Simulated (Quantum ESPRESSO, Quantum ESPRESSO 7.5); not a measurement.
# Cu(111), 5 layers against a metal electrode, stepped through the charge of the slab

What law, if any, do the results for Cu(111), 5 layers against a metal electrode follow against the charge of the slab?

Calculated with Quantum ESPRESSO 7.5; plane-wave DFT, PBE, GBRV ultrasoft pseudopotentials.

**1. The structure**

The structure is cubic, space group Fm-3m (No. 225). Conventional cell: a = 3.610 Å, b = 3.610 Å, c = 3.610 Å, α = 90.00°, β = 90.00°, γ = 90.00°. Nearest to Cu lie 12 Cu at 2.55 Å.

As a file:

```cif
data_structure
_symmetry_space_group_name_H-M 'Fm-3m'
_symmetry_Int_Tables_number 225
_cell_length_a 3.6100
_cell_length_b 3.6100
_cell_length_c 3.6100
_cell_angle_alpha 90.000
_cell_angle_beta 90.000
_cell_angle_gamma 90.000
_cell_volume 47.05
loop_
_atom_site_label
_atom_site_type_symbol
_atom_site_symmetry_multiplicity
_atom_site_Wyckoff_symbol
_atom_site_fract_x
_atom_site_fract_y
_atom_site_fract_z
_atom_site_occupancy
Cu1 Cu 4 a 0.00000 0.00000 0.00000 1
```

Set-up: The slab is relaxed neutral, then held. ESM with bc3: vacuum below and a metal electrode about 6 Å above the top atoms. Cold smearing of 0.02 Ry. Charges are set per cell from the starting area. The slabs take the lattice constants of the bulk relaxed by the same program.

Members 2, 3, 4.5, 6, 7 and 8 took the same steps and show in the table alone.

**2. Relaxing cell and ions of the reference**

The bulk crystal is relaxed in cell and atoms; the members are built on its lattice constants.

Contents of ref.vc.in:

```
&control
  prefix = 'ref.vc'
  outdir = './out'
  pseudo_dir = './pseudo'
  nstep = 40
  forc_conv_thr = 0.0003
  calculation = 'vc-relax'
/
&system
  ibrav = 0
  nat = 1
  ntyp = 1
  ecutwfc = 50
  ecutrho = 250
  occupations = 'smearing'
  smearing = 'mv'
  degauss = 0.02
/
&electrons
  conv_thr = 1e-09
  mixing_beta = 0.4
  electron_maxstep = 120
/
&ions
/
&cell
  press_conv_thr = 0.3
/
ATOMIC_SPECIES
  Cu  63.5460  cu_pbe_v1.2.uspp.F.UPF
CELL_PARAMETERS angstrom
  0.00000000000000 1.80500000000000 1.80500000000000
  1.80500000000000 0.00000000000000 1.80500000000000
  1.80500000000000 1.80500000000000 0.00000000000000
ATOMIC_POSITIONS crystal
  Cu  0.000000000000 0.000000000000 0.000000000000
K_POINTS automatic
  19 19 19 0 0 0
```

On the command line:

```bash
$ OMP_NUM_THREADS=1 mpirun -n 4 pw.x -nk 4 -in ref.vc.in > ref.vc.out
```

The log of the run:

```text
Program PWSCF v.7.5 starts
[citation notice left out]

     Parallel version (MPI & OpenMP), running on       4 processor cores
     Number of MPI processes:                 4
     Threads/MPI process:                     1

     MPI processes distributed on     1 nodes
[...]
Current dimensions of program PWSCF are:
     Max number of different atomic species (ntypx) = 10
     Max number of k-points (npk) =  40000
     Max angular momentum in pseudopotentials (lmaxx) =  4
     Message from routine setup:
     using ibrav=0 with symmetry is DISCOURAGED, use correct ibrav instead

     K-points division:     npool     =       4
     Subspace diagonalization in iterative solution of the eigenvalue problem:
     a serial algorithm will be used

     G-vector sticks info
     --------------------
     sticks:   dense  smooth     PW     G-vecs:    dense   smooth      PW
     Sum         397     313    109                 5209     3767     749

     Using Slab Decomposition

     bravais-lattice index     =            0
     lattice parameter (alat)  =       4.8238  a.u.
     unit-cell volume          =      79.3703 (a.u.)^3
     number of atoms/cell      =            1
     number of atomic types    =            1
     number of electrons       =        19.00
     number of Kohn-Sham states=           14
     kinetic-energy cutoff     =      50.0000  Ry
     charge density cutoff     =     250.0000  Ry
     scf convergence threshold =      1.0E-09
     mixing beta               =       0.4000
     number of iterations used =            8  plain     mixing
     energy convergence thresh.=      1.0E-04
     force convergence thresh. =      3.0E-04
     press convergence thresh. =      3.0E-01
     Exchange-correlation= SLA  PW   PBE  PBE
                           (   1   4   3   4   0   0   0)
     nstep                     =           40

     celldm(1)=   4.823820  celldm(2)=   0.000000  celldm(3)=   0.000000
     celldm(4)=   0.000000  celldm(5)=   0.000000  celldm(6)=   0.000000

     crystal axes: (cart. coord. in units of alat)
               a(1) = (   0.000000   0.707107   0.707107 )
               a(2) = (   0.707107   0.000000   0.707107 )
               a(3) = (   0.707107   0.707107   0.000000 )

     reciprocal axes: (cart. coord. in units 2 pi/alat)
               b(1) = ( -0.707107  0.707107  0.707107 )
               b(2) = (  0.707107 -0.707107  0.707107 )
               b(3) = (  0.707107  0.707107 -0.707107 )

     PseudoPot. # 1 for Cu read from file:
     ./pseudo/cu_pbe_v1.2.uspp.F.UPF
     Pseudo is Ultrasoft + core correction, Zval = 19.0
     Generated by new atomic code, or converted to UPF format
     Using radial grid of  867 points,  6 beta functions with:
                l(1) =   0
                l(2) =   0
                l(3) =   1
                l(4) =   1
                l(5) =   2
                l(6) =   2
     Q(r) pseudized with  8 coefficients,  rinner =    1.150   1.150   1.150
                                                       1.150   1.150

     atomic species   valence    mass     pseudopotential
     Cu               19.00    63.54600     Cu( 1.00)

     48 Sym. Ops., with inversion, found

   Cartesian axes

     site n.     atom                  positions (alat units)
         1        Cu     tau(   1) = (   0.0000000   0.0000000   0.0000000  )

     number of k points=   220  Marzari-Vanderbilt smearing, width (Ry)=  0.0200

     Number of k-points >= 100: set verbosity='high' to print them.

     Dense  grid:     5209 G-vectors     FFT dimensions: (  25,  25,  25)

     Smooth grid:     3767 G-vectors     FFT dimensions: (  24,  24,  24)

     Estimated max dynamical RAM per process >      15.59 MB

     Estimated total dynamical RAM >      58.55 MB

     Check: negative core charge=   -0.000002

     Initial potential from superposition of free atoms

     starting charge      18.0000, renormalised to      19.0000
     Starting wfcs are   13 randomized atomic wfcs +    1 random wfcs

     total cpu time spent up to now is        0.9 secs

     per-process dynamical memory:    17.1 Mb

     Self-consistent Calculation

     iteration #  1     ecut=    50.00 Ry     beta= 0.40
     Davidson diagonalization with overlap
     ethr =  1.00E-02,  avg # of iterations =  5.2

     total cpu time spent up to now is        1.5 secs

     total energy              =    -401.74177825 Ry
     estimated scf accuracy    <       5.15881734 Ry

     iteration #  2     ecut=    50.00 Ry     beta= 0.40
[...]
total energy              =    -403.48712217 Ry
     estimated scf accuracy    <       2.87936924 Ry

     iteration #  3     ecut=    50.00 Ry     beta= 0.40
[...]
total energy              =    -403.79595593 Ry
     estimated scf accuracy    <       0.11631678 Ry

     iteration #  4     ecut=    50.00 Ry     beta= 0.40
[...]
total energy              =    -403.81800151 Ry
     estimated scf accuracy    <       0.08966849 Ry

     iteration #  5     ecut=    50.00 Ry     beta= 0.40
[...]
total energy              =    -403.80946088 Ry
     estimated scf accuracy    <       0.18564559 Ry

     iteration #  6     ecut=    50.00 Ry     beta= 0.40
[...]
total energy              =    -403.81667927 Ry
     estimated scf accuracy    <       0.19553890 Ry

     iteration #  7     ecut=    50.00 Ry     beta= 0.40
[...]
total energy              =    -403.81418477 Ry
     estimated scf accuracy    <       0.20705957 Ry

     iteration #  8     ecut=    50.00 Ry     beta= 0.40
[...]
total energy              =    -403.81364108 Ry
     estimated scf accuracy    <       0.19134016 Ry

     iteration #  9     ecut=    50.00 Ry     beta= 0.40
[...]
total energy              =    -403.79892686 Ry
     estimated scf accuracy    <       0.18711375 Ry

     iteration # 10     ecut=    50.00 Ry     beta= 0.40
[...]
total energy              =    -403.79862490 Ry
     estimated scf accuracy    <       0.10981464 Ry

     iteration # 11     ecut=    50.00 Ry     beta= 0.40
[...]
total energy              =    -403.79739119 Ry
[...]
!    total energy              =    -403.78377220 Ry
     estimated scf accuracy    <          1.3E-10 Ry
     smearing contrib. (-TS)   =      -0.00009711 Ry
     internal energy E=F+TS    =    -403.78367508 Ry

     The total energy is F=E-TS. E is the sum of the following terms:
     one-electron contribution =    -268.65472345 Ry
     hartree contribution      =     145.77956731 Ry
     xc contribution           =     -38.81381332 Ry
     ewald contribution        =    -242.09470562 Ry

     convergence has been achieved in   7 iterations

     Forces acting on atoms (cartesian axes, Ry/au):

     atom    1 type  1   force =     0.00000000    0.00000000    0.00000000

     Total force =     0.000000     Total SCF correction =     0.000000

     Computing stress (Cartesian axis) and pressure

          total   stress  (Ry/bohr**3)                   (kbar)     P=        2.18
   0.00001481   0.00000000   0.00000000            2.18        0.00        0.00
   0.00000000   0.00001481   0.00000000            0.00        2.18        0.00
   0.00000000   0.00000000   0.00001481            0.00        0.00        2.18

     Energy error            =      2.8E-05 Ry
     Gradient error          =      0.0E+00 Ry/Bohr
     Cell gradient error     =      2.2E+00 kbar

     number of scf cycles    =   2
     number of bfgs steps    =   1

     enthalpy           old  =    -403.7837438705 Ry
     enthalpy           new  =    -403.7837721956 Ry

     CASE: enthalpy          _new < enthalpy          _old

     new trust radius        =       0.0008004942 bohr
     new conv_thr            =            1.0E-11 Ry

     new unit-cell volume =     79.99593 a.u.^3 (    11.85417 Ang^3 )
     density =      8.90156 g/cm^3

CELL_PARAMETERS (angstrom)
   0.000000000   1.809729880   1.809729880
   1.809729880   0.000000000   1.809729880
   1.809729880   1.809729880   0.000000000

ATOMIC_POSITIONS (crystal)
Cu               0.0000000000        0.0000000000        0.0000000000

[...]
NEW-OLD atomic charge density approx. for the potential
     New effective cutoffs (rho, wfc):  246.41   49.73

     Check: negative core charge=   -0.000002

     total cpu time spent up to now is       14.2 secs

     per-process dynamical memory:    22.8 Mb

     Self-consistent Calculation

     iteration #  1     ecut=    50.00 Ry     beta= 0.40
     Davidson diagonalization with overlap
     ethr =  1.00E-06,  avg # of iterations =  2.0

     Threshold (ethr) on eigenvalues was too large:
     Diagonalizing with lowered threshold

     Davidson diagonalization with overlap
     ethr =  1.27E-08,  avg # of iterations =  1.0

     total cpu time spent up to now is       15.1 secs

     total energy              =    -403.78377264 Ry
     estimated scf accuracy    <       0.00000264 Ry

[...]
iteration #  7     ecut=    50.00 Ry     beta= 0.40
[...]
End of self-consistent calculation

     Number of k-points >= 100: set verbosity='high' to print the bands.

     the Fermi energy is    16.0518 ev

!    total energy              =    -403.78377368 Ry
     estimated scf accuracy    <          7.8E-12 Ry
     smearing contrib. (-TS)   =      -0.00009786 Ry
     internal energy E=F+TS    =    -403.78367582 Ry

     The total energy is F=E-TS. E is the sum of the following terms:
     one-electron contribution =    -268.83817231 Ry
     hartree contribution      =     145.85403875 Ry
     xc contribution           =     -38.81319859 Ry
     ewald contribution        =    -241.98634368 Ry

     convergence has been achieved in   7 iterations

     Forces acting on atoms (cartesian axes, Ry/au):

     atom    1 type  1   force =     0.00000000    0.00000000    0.00000000

     Total force =     0.000000     Total SCF correction =     0.000000

     Computing stress (Cartesian axis) and pressure

          total   stress  (Ry/bohr**3)                   (kbar)     P=        0.82
   0.00000560   0.00000000   0.00000000            0.82        0.00        0.00
  -0.00000000   0.00000560   0.00000000           -0.00        0.82        0.00
   0.00000000   0.00000000   0.00000560            0.00        0.00        0.82

     Energy error            =      1.5E-06 Ry
     Gradient error          =      0.0E+00 Ry/Bohr
     Cell gradient error     =      8.2E-01 kbar

     number of scf cycles    =   3
     number of bfgs steps    =   2

     enthalpy           old  =    -403.7837721956 Ry
     enthalpy           new  =    -403.7837736821 Ry

     CASE: enthalpy          _new < enthalpy          _old

     new trust radius        =       0.0004871831 bohr
     new conv_thr            =            1.0E-11 Ry

     new unit-cell volume =     80.06130 a.u.^3 (    11.86386 Ang^3 )
     density =      8.89429 g/cm^3

CELL_PARAMETERS (angstrom)
   0.000000000   1.810222761   1.810222761
   1.810222761   0.000000000   1.810222761
   1.810222761   1.810222761   0.000000000

ATOMIC_POSITIONS (crystal)
Cu               0.0000000000        0.0000000000        0.0000000000

[...]
NEW-OLD atomic charge density approx. for the potential
     New effective cutoffs (rho, wfc):  246.28   49.71

     Check: negative core charge=   -0.000002

     total cpu time spent up to now is       17.7 secs

     per-process dynamical memory:    22.8 Mb

[...]
!    total energy              =    -403.78377387 Ry
[...]
Total force =     0.000000     Total SCF correction =     0.000000
[...]
number of bfgs steps    =   3
[...]
new trust radius        =       0.0001368563 bohr
[...]
!    total energy              =    -403.78377387 Ry
[...]
Total force =     0.000000     Total SCF correction =     0.000000
[...]
Self-consistent Calculation

     iteration #  1     ecut=    50.00 Ry     beta= 0.40
     Davidson diagonalization with overlap
     ethr =  1.00E-06,  avg # of iterations = 13.0

     total cpu time spent up to now is       25.9 secs

     total energy              =    -401.62136892 Ry
     estimated scf accuracy    <       5.37612280 Ry

[...]
iteration # 19     ecut=    50.00 Ry     beta= 0.40
[...]
End of self-consistent calculation

     Number of k-points >= 100: set verbosity='high' to print the bands.

     the Fermi energy is    16.0394 ev

!    total energy              =    -403.78384067 Ry
     estimated scf accuracy    <          6.9E-13 Ry
     smearing contrib. (-TS)   =      -0.00009824 Ry
     internal energy E=F+TS    =    -403.78374242 Ry

     The total energy is F=E-TS. E is the sum of the following terms:
     one-electron contribution =    -268.91849389 Ry
     hartree contribution      =     145.88664320 Ry
     xc contribution           =     -38.81293278 Ry
     ewald contribution        =    -241.93895896 Ry

     convergence has been achieved in  19 iterations

     Forces acting on atoms (cartesian axes, Ry/au):

     atom    1 type  1   force =     0.00000000    0.00000000    0.00000000

     Total force =     0.000000     Total SCF correction =     0.000000

     Computing stress (Cartesian axis) and pressure

          total   stress  (Ry/bohr**3)                   (kbar)     P=        0.40
   0.00000275   0.00000000  -0.00000000            0.40        0.00       -0.00
   0.00000000   0.00000275   0.00000000            0.00        0.40        0.00
  -0.00000000   0.00000000   0.00000275           -0.00        0.00        0.40

[...]
=------------------------------------------------------------------------------=
   JOB DONE.
=------------------------------------------------------------------------------=
```

The job ended after 34 s (4 MPI ranks of Intel Xeon Platinum 8488C (Sapphire Rapids), shared host; peak memory 0.26 GiB).

Relaxation path:

| step | energy less that of the first step (eV) | largest force (eV/Å) | volume (Å³) |
| --- | --- | --- | --- |
| 1 | 0.0000 | 0.0000 | 11.76 |
| 2 | -0.0004 | 0.0000 | 11.84 |
| 3 | -0.0004 | 0.0000 | 11.85 |
| 4 | -0.0004 | 0.0000 | 11.86 |
| 5 | -0.0004 | 0.0000 | 11.86 |
| 6 | -0.0013 | 0.0000 | 11.86 |

| conventional cell, symmetrised | before | after | change |
| --- | --- | --- | --- |
| a (Å) | 3.610 | 3.620 | +0.3 % |
| b (Å) | 3.610 | 3.620 | +0.3 % |
| c (Å) | 3.610 | 3.620 | +0.3 % |
| volume (Å³/atom) | 11.76 | 11.86 | +0.8 % |

The relaxed structure:

```xyz
1
Lattice="0.0000 1.8101 1.8101 1.8101 0.0000 1.8101 1.8101 1.8101 0.0000" Properties=species:S:1:pos:R:3 pbc="T T T"
Cu    0.0000    0.0000    0.0000
```

 The last row is no step: it is a fresh SCF in the final cell with a new plane-wave basis, -1 meV from the row before.

This step gave:

- free energy: -5493.7590 eV
- Fermi energy: 16.04 eV

(Continued in part 2 of 4.)

[Logs are printed without paths, hosts, clocks, repeated set-up lines and the standing remarks that a program may print on its own settings, such as how far it seeks lower states.]

[Hosts, paths, dates, database ids (printed as entryN), source tags and the programs' standing remarks are cut or masked in the printed files.]

[Maps of the electrostatic potential energy from the unnamed code leave out the sawtooth potential of an applied field or a dipole correction, so their vacuum need not be flat; planar profiles and work functions include it.]
